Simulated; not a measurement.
# Barriers and T(E) in SiC/AlN/ZrN, part 2 of 5

Wanted: barrier heights, local density of states and T(E) for SiC/AlN/ZrN. The semiconductor is SiC zinc blende(111), undoped, with its far face capped by hydrogen, and the metal is ZrN rock salt(111), with AlN zinc blende(111) between them (whole bilayers). After relaxation the nearest pair at the metal is Zr–Al at 3.25 Å, at a slant. The common net has a side of 3.097 Å, which strains the semiconductor by +0.0 %, the layer between by -0.5 % and the metal by -4.8 %, against typed lattice constants near PBE's. The first steps treat the bulk crystals alone.

PBE DFT, plane waves, PAW files (the session's first sound run).

So far. Step 2 (Layer spacing of the electrode, electrode SiC zinc …): Little changed from the start: no atom moved by 0.005 Å and no cell edge by 0.1 %.

**4. Relaxing the interfaces**

System of this step: SiC/AlN/ZrN. The cell holds 18 atoms: 3 C, 3 Si, 5 N, 3 Al, 3 Zr and 1 H. Cell: a = 3.097 Å, b = 3.097 Å, c = 37.205 Å, α = 90.0°, β = 90.0°, γ = 120.0°. Vacuum lies along c.

The bonds at the contact set its dipole, and with it the barrier heights, so the interface is relaxed first in a short slab. The dipole correction removes the field between the unlike outer faces.

Input file input.yaml:

```yaml
crystal:
  lattice:
    - [3.097, 0.0, 0.0]
    - [-1.5485, 2.6820806755, 0.0]
    - [0.0, 0.0, 37.2050176295]
  atoms:
    - { symbol: C, position: [0.0, 0.0, 0.2150247604] }
    - { symbol: Si, position: [0.33333333, 0.66666667, 0.2320175434] }
    - { symbol: C, position: [0.33333333, 0.66666667, 0.2829958924] }
    - { symbol: Si, position: [0.66666667, 0.33333333, 0.2999886754] }
    - { symbol: C, position: [0.66666667, 0.33333333, 0.3509670245] }
    - { symbol: Si, position: [0.0, 0.0, 0.3679598075] }
    - { symbol: "N", position: [0.0, 0.0, 0.4182218452] }
    - { symbol: Al, position: [0.33333333, 0.66666667, 0.4353465319] }
    - { symbol: "N", position: [0.33333333, 0.66666667, 0.4867205919] }
    - { symbol: Al, position: [0.66666667, 0.33333333, 0.5038452785] }
    - { symbol: "N", position: [0.66666667, 0.33333333, 0.5552193385] }
    - { symbol: Al, position: [0.0, 0.0, 0.5723440251] }
    - { symbol: Zr, position: [0.33333333, 0.66666667, 0.6374254551] }
    - { symbol: "N", position: [0.66666667, 0.33333333, 0.6743129012] }
    - { symbol: Zr, position: [0.0, 0.0, 0.7112003474] }
    - { symbol: "N", position: [0.33333333, 0.66666667, 0.7480877935] }
    - { symbol: Zr, position: [0.66666667, 0.33333333, 0.7849752396] }
    - { symbol: H, position: [0.0, 0.0, 0.1854588558] }
kpoints:
  mp_grid: { grid: [8, 8, 1] }
scf:
  occupations: { method: fermi_dirac, width: 0.1 }
  max_iter: 150
hamiltonian:
  xc: pbe
efield:
  axis: 3
  dipole_correction: true
relax:
  f_tol: 0.04
  max_steps: 60
output:
  forces: true
```

Launch:

```sh
dft run input.yaml --threads 4 --pin off --max-ram 16384MiB --backend cpu --events-out ev --progress --plain --runs-dir out
```

Numbers of over 12 decimals in the logs are rounded to 6 here.

The program printed:

```text
[...]
Crystal: 18 atoms, lattice volume = 309.040 Å³
Basis set: ecut = 420 eV, 6017 PW (Γ), exchange–correlation on 48×48×500 points (8 copies of the dense FFT grid, shifted against one another)
Bands: 66, of which v1, the nominal top of the filled ones, is band 48 counted from 1 (47 counted from 0)
Symmetry: 6 space group operations
[...]
k-points: 10 of 64 (time reversal used)
[...]
SCF iter   1: F=—  HF=-18774.442181 eV  |F-HF|=—  |Δ(HF+E_count)|=         —  Δρ=6.59e-3  dr2=5.47e0  ethr=1.77e-3  p=-0.087 e·Å  D=-5.10e-2 V/Å  ΔV_dip=1.90 eV  dr2_dipole=1.98e0  V_vac-E_F(+/−)=5.16/3.26 eV  ⟨swp⟩=10.6  Hψ=3788  notcnv=0  defer=19
efield: sawtooth ramp at fractional position 0.9352 (placed from the atoms, in the widest stretch of the axis that holds none; the zero of the levels goes with the place), width 0.1000; the density the first Hamiltonian is built on has a dipole p = -0.087 e·Å; the dipole correction subtracts the counter field D = -5.10e-2 V/Å, which shifts the + side's vacuum level by +1.90 eV against the − side's; the planar-averaged density in the ramp window peaks in size at 3.5e-4 e/Å³
[...]
SCF iter   2: F=—  HF=-18964.514469 eV  |F-HF|=—  |Δ(HF+E_count)|=    1.90e2  Δρ=2.81e-1  dr2=3.72e4  ethr=1.77e-3  p=-0.838 e·Å  D=-4.91e-1 V/Å  ΔV_dip=18.25 eV  dr2_dipole=4.22e4  V_vac-E_F(+/−)=12.87/-5.38 eV  ⟨swp⟩=33.5  Hψ=11883  notcnv=0  defer=63  recentre
[...]
SCF iter  11: F=-18774.064786 eV  HF=-18774.064799 eV  |F-HF|=1.30e-5  |Δ(HF+E_count)|=   2.62e-5  Δρ=3.99e-5  dr2=1.22e-5  ethr=4.21e-8  p=-0.105 e·Å  D=-6.17e-2 V/Å  ΔV_dip=2.30 eV  dr2_dipole=5.73e-6  V_vac-E_F(+/−)=4.47/2.17 eV  ⟨swp⟩=5.6  Hψ=2308  notcnv=0
WARN: efield: at this solve's end the planar-averaged density reaches 6.27e-5 e/Å³ inside the ramp window [0.9083, 0.0621] (bound 1e-5 e/Å³); the window's nearer edge stands 4.59 Å from this solve's nearest atom along the axis. Its work functions, free energy, forces, stress, dipole, levels and responses can be off, and this figure does not tell by how much. A short vacuum, a low `basis.ecutwfc` or `basis.ecutrho_ratio` and negative occupations (`scf.occupations.method`) can put density there. See the manual's quickstart, § The vacuum guard
SCF 1 converged in 11 iterations: F = -18774.064786 eV  dr2 = 1.22e-5
[...]
relax step   1: F+E_penalty+E_count = -18774.06478598 eV  Δ(F+E_penalty+E_count) = +0.000e0 eV  max|allowed force component| = 1.709e0 eV/Å  Δτ_max = 0.0000 Å  (11 SCF iters, dr2 threshold 4.00e-5 eV, accepted)
[...]
SCF iter   1: F=—  HF=-18774.472785 eV  |F-HF|=—  |Δ(HF+E_count)|=         —  Δρ=9.77e-3  dr2=1.73e0  ethr=1.80e-3  p=-0.105 e·Å  D=-6.17e-2 V/Å  ΔV_dip=2.30 eV  dr2_dipole=4.52e-2  V_vac-E_F(+/−)=4.48/2.18 eV  ⟨swp⟩=1.2  Hψ=3224  notcnv=0  defer=29
efield: sawtooth ramp at fractional position 0.9352 (handed on by an earlier solve), width 0.1000; the density the first Hamiltonian is built on has a dipole p = -0.105 e·Å; the dipole correction subtracts the counter field D = -6.17e-2 V/Å, which shifts the + side's vacuum level by +2.30 eV against the − side's; the planar-averaged density in the ramp window peaks in size at 6.3e-5 e/Å³
[...]
SCF iter   2: F=—  HF=-18774.378534 eV  |F-HF|=—  |Δ(HF+E_count)|=   9.43e-2  Δρ=6.88e-3  dr2=4.42e-1  ethr=1.80e-3  p=-0.138 e·Å  D=-8.06e-2 V/Å  ΔV_dip=3.00 eV  dr2_dipole=8.59e-3  V_vac-E_F(+/−)=4.48/1.48 eV  ⟨swp⟩=4.1  Hψ=1417  notcnv=0  defer=29
[...]
SCF iter   6: F=-18774.301243 eV  HF=-18774.301272 eV  |F-HF|=2.89e-5  |Δ(HF+E_count)|=   3.93e-6  Δρ=8.09e-5  dr2=4.05e-5  ethr=1.05e-7  p=-0.113 e·Å  D=-6.60e-2 V/Å  ΔV_dip=2.46 eV  dr2_dipole=9.87e-6  V_vac-E_F(+/−)=4.47/2.01 eV  ⟨swp⟩=3.9  Hψ=2572  notcnv=0
[...]
SCF 2 converged in 6 iterations: F = -18774.301243 eV  dr2 = 4.05e-5
relax step   2: F+E_penalty+E_count = -18774.30124296 eV  Δ(F+E_penalty+E_count) = -2.365e-1 eV  max|allowed force component| = 9.329e-1 eV/Å  Δτ_max = 0.1946 Å  (6 SCF iters, dr2 threshold 1.00e-4 eV, accepted)
SCF iter   1: F=—  HF=-18774.628187 eV  |F-HF|=—  |Δ(HF+E_count)|=         —  Δρ=1.29e-2  dr2=7.36e0  ethr=3.10e-3  p=-0.113 e·Å  D=-6.60e-2 V/Å  ΔV_dip=2.46 eV  dr2_dipole=1.36e0  V_vac-E_F(+/−)=4.52/2.06 eV  ⟨swp⟩=4.6  Hψ=2071  notcnv=0  defer=30
[...]
SCF iter   7: F=-18774.422207 eV  HF=-18774.422213 eV  |F-HF|=6.06e-6  |Δ(HF+E_count)|=   8.84e-6  Δρ=6.63e-5  dr2=2.23e-5  ethr=5.73e-8  p=-0.114 e·Å  D=-6.68e-2 V/Å  ΔV_dip=2.49 eV  dr2_dipole=2.27e-7  V_vac-E_F(+/−)=4.48/2.00 eV  ⟨swp⟩=4.0  Hψ=2678  notcnv=0
[...]
SCF 3 converged in 7 iterations: F = -18774.422207 eV  dr2 = 2.23e-5
relax step   3: F+E_penalty+E_count = -18774.42220685 eV  Δ(F+E_penalty+E_count) = -1.210e-1 eV  max|allowed force component| = 6.962e-1 eV/Å  Δτ_max = 0.1908 Å  (7 SCF iters, dr2 threshold 5.44e-5 eV, accepted)
[...]
relax step   4: F+E_penalty+E_count = -18774.45482077 eV  Δ(F+E_penalty+E_count) = -3.261e-2 eV  max|allowed force component| = 3.267e-1 eV/Å  Δτ_max = 0.0375 Å  (5 SCF iters, dr2 threshold 1.00e-4 eV, accepted)
[...]
relax step   5: F+E_penalty+E_count = -18774.46117855 eV  Δ(F+E_penalty+E_count) = -6.358e-3 eV  max|allowed force component| = 7.747e-2 eV/Å  Δτ_max = 0.0210 Å  (5 SCF iters, dr2 threshold 2.35e-5 eV, accepted)
SCF iter   1: F=—  HF=-18774.462021 eV  |F-HF|=—  |Δ(HF+E_count)|=         —  Δρ=4.92e-4  dr2=8.88e-3  ethr=7.32e-5  p=-0.114 e·Å  D=-6.65e-2 V/Å  ΔV_dip=2.48 eV  dr2_dipole=1.40e-3  V_vac-E_F(+/−)=4.47/1.99 eV  ⟨swp⟩=3.0  Hψ=1088  notcnv=0  defer=46
[...]
SCF iter   7: F=-18774.461357 eV  HF=-18774.461357 eV  |F-HF|=2.52e-8  |Δ(HF+E_count)|=   1.24e-7  Δρ=3.34e-6  dr2=7.10e-8  ethr=1.05e-10  p=-0.113 e·Å  D=-6.63e-2 V/Å  ΔV_dip=2.47 eV  dr2_dipole=1.26e-11  V_vac-E_F(+/−)=4.46/2.00 eV  ⟨swp⟩=5.4  Hψ=2365  notcnv=0
[...]
SCF 6 converged in 7 iterations: F = -18774.461357 eV  dr2 = 7.10e-8
relax step   6: F+E_penalty+E_count = -18774.46135663 eV  Δ(F+E_penalty+E_count) = -1.781e-4 eV  max|allowed force component| = 1.250e-2 eV/Å  Δτ_max = 0.0060 Å  (7 SCF iters, accepted)
NSCF: frozen V_eff on 10 k-points
the band table was solved once a step of the walk had ended and its energy, with any forces and stress, was formed, with the checks that follow a solve (4278 applications of the Hamiltonian). They found nothing against the state; the energy, forces and stress were not computed again (output.eigenvalues in the input reference)
SCF converged after 7 iterations
Free energy (F): -18774.461357 eV
[...]
Internal energy: -18774.346550 eV  (E = F + TS)
E sigma→0 (E₀):  -18774.403953 eV
Entropy (-TS):   -0.114807 eV (-6.378 meV/atom)
Fermi energy:    7.033376 eV
Dipole field:    D = -0.066328 V/Å  (p = -0.113279 e·Å, saw-weighted, corrected)
Work function:   Φ+ = 4.4608 eV (in doubt: plateau slope 1.6e-2 eV/Å)   Φ− = 1.9955 eV
Levels:          The Fermi level and band energies are counted from a zero that moves with the ramp; work functions are not
Vacuum region:   at the solve's end the planar-averaged density reaches 1.01e-4 e/Å³ inside the ramp window [0.9083, 0.0621] (bound 1e-5 e/Å³)
[...]
--- Forces (eV/Å), atoms counted from 1 ---
  atom   1  C      0.00000000    -0.00000000    -0.00008307
  atom   2  Si     0.00000000     0.00000000    -0.00406377
  atom   3  C      0.00000000    -0.00000000     0.00648291
  atom   4  Si     0.00000000     0.00000000    -0.00281702
  atom   5  C      0.00000000    -0.00000000     0.00003377
  atom   6  Si     0.00000000     0.00000000    -0.00273074
  atom   7  N      0.00000000    -0.00000000     0.00446187
  atom   8  Al     0.00000000     0.00000000    -0.01249370
  atom   9  N      0.00000000    -0.00000000     0.00825977
  atom  10  Al     0.00000000     0.00000000     0.00288069
  atom  11  N      0.00000000    -0.00000000    -0.00464270
  atom  12  Al     0.00000000     0.00000000     0.01099976
  atom  13  Zr     0.00000000    -0.00000000    -0.00778140
  atom  14  N      0.00000000     0.00000000     0.00143681
  atom  15  Zr     0.00000000     0.00000000    -0.00131747
  atom  16  N      0.00000000    -0.00000000    -0.00002835
  atom  17  Zr    -0.00000000     0.00000000     0.00122486
  atom  18  H      0.00000000     0.00000000     0.00036022
  max |Σ_I F_I| component: 1.82e-4 eV/Å
--- Band table (eV; the first three rows and the last of 10) ---
  k-point 0: bands = [... 44 lower, 5.0407, 5.7283, 6.5236, 7.4586, 7.6383, 7.6383, 8.2932, 8.7997, ... 14 higher]
  k-point 1: bands = [... 44 lower, 5.2546, 5.7852, 6.5042, 6.8805, 7.8075, 8.0558, 8.3400, 8.5767, ... 14 higher]
  k-point 2: bands = [... 44 lower, 5.1535, 5.6582, 6.4042, 6.9833, 7.7761, 8.4121, 8.5321, 9.1710, ... 14 higher]
  k-point 9: bands = [... 44 lower, 6.0738, 6.4958, 6.9221, 7.2791, 8.1212, 8.6482, 8.7779, 9.3380, ... 14 higher]
--- Relaxed structure (6 steps of the walk, 6 accepted, 0 SCFs on fresh bases) ---
  F+E_penalty+E_count = -18774.46135663 eV   max|allowed force component| = 1.250e-2 eV/Å
  atoms:
    - { symbol: C, position: [-1.3708428724546462e-18, 0, 0.214135] }
    - { symbol: Si, position: [0.333333, 0.666667, 0.230115] }
    - { symbol: C, position: [0.333333, 0.666667, 0.281114] }
    - { symbol: Si, position: [0.666667, 0.333333, 0.297832] }
    - { symbol: C, position: [0.666667, 0.333333, 0.349135] }
    - { symbol: Si, position: [-4.157346697993062e-18, 0, 0.365260] }
    - { symbol: N, position: [-7.145483067272531e-18, 0, 0.413582] }
    - { symbol: Al, position: [0.333333, 0.666667, 0.432467] }
    - { symbol: N, position: [0.333333, 0.666667, 0.482240] }
    - { symbol: Al, position: [0.666667, 0.333333, 0.501193] }
    - { symbol: N, position: [0.666667, 0.333333, 0.551112] }
    - { symbol: Al, position: [-1.4450307618864706e-18, 0, 0.571406] }
    - { symbol: Zr, position: [0.333333, 0.666667, 0.644381] }
    - { symbol: N, position: [0.666667, 0.333333, 0.681387] }
    - { symbol: Zr, position: [9.851110411283712e-18, 0, 0.717597] }
    - { symbol: N, position: [0.333333, 0.666667, 0.753968] }
    - { symbol: Zr, position: [0.666667, 0.333333, 0.790781] }
    - { symbol: H, position: [-1.619566352496565e-18, 0, 0.184407] }
```

The job ended after 31 s (4 threads of Arm Neoverse V2, shared host; peak memory 0.86 GiB).

Relaxation path:

```tsv
step	energy less that of the first step (eV)	largest force component (eV/Å)
1	0.0000	1.7090
2	-0.2365	0.9329
3	-0.3574	0.6962
4	-0.3900	0.3267
5	-0.3964	0.0775
6	-0.3966	0.0125
```

Forces are held to the 6 operations that the run works with; a distortion that breaks them can't arise in this run.

The atoms that moved most (Å):

```tsv
atom	dx	dy	dz	length
N14	0.000	0.000	0.263	0.263
Zr13	0.000	0.000	0.259	0.259
Zr15	0.000	0.000	0.238	0.238
N16	0.000	0.000	0.219	0.219
Zr17	0.000	0.000	0.216	0.216
N7	0.000	0.000	-0.173	0.173
N9	0.000	0.000	-0.167	0.167
N11	0.000	0.000	-0.153	0.153
```

Final coordinates:

```cif
data_structure
_symmetry_space_group_name_H-M 'P 1'
_symmetry_Int_Tables_number 1
_cell_length_a 3.0970
_cell_length_b 3.0970
_cell_length_c 37.2050
_cell_angle_alpha 90.000
_cell_angle_beta 90.000
_cell_angle_gamma 120.000
_cell_volume 309.04
loop_
_atom_site_label
_atom_site_type_symbol
_atom_site_fract_x
_atom_site_fract_y
_atom_site_fract_z
_atom_site_occupancy
C1 C 0.00000 0.00000 0.21413 1
Si2 Si 0.33333 0.66667 0.23011 1
C3 C 0.33333 0.66667 0.28111 1
Si4 Si 0.66667 0.33333 0.29783 1
C5 C 0.66667 0.33333 0.34914 1
Si6 Si 0.00000 0.00000 0.36526 1
N7 N 0.00000 0.00000 0.41358 1
Al8 Al 0.33333 0.66667 0.43247 1
N9 N 0.33333 0.66667 0.48224 1
Al10 Al 0.66667 0.33333 0.50119 1
N11 N 0.66667 0.33333 0.55111 1
Al12 Al 0.00000 0.00000 0.57141 1
Zr13 Zr 0.33333 0.66667 0.64438 1
N14 N 0.66667 0.33333 0.68139 1
Zr15 Zr 0.00000 0.00000 0.71760 1
N16 N 0.33333 0.66667 0.75397 1
Zr17 Zr 0.66667 0.33333 0.79078 1
H18 H 0.00000 0.00000 0.18441 1
```

Numbers from this step:

| Quantity | Value |
| --- | --- |
| free energy | -18774.4614 eV |
| Fermi energy | 7.033 eV |

The largest force component on a free atom ends at 0.013 eV/Å. At one or more of this run's solves the program warned of density in the dipole ramp over its bound, where dipole, forces and levels can be off.

(Continued in part 3 of 5.)

[Logs are printed without paths, hosts, clocks, repeated set-up lines and the standing remarks that a program may print on its own settings, such as how far it seeks lower states.]

[Hosts, paths, dates, database ids (printed as entryN), source tags and the programs' standing remarks are cut or masked in the printed files.]
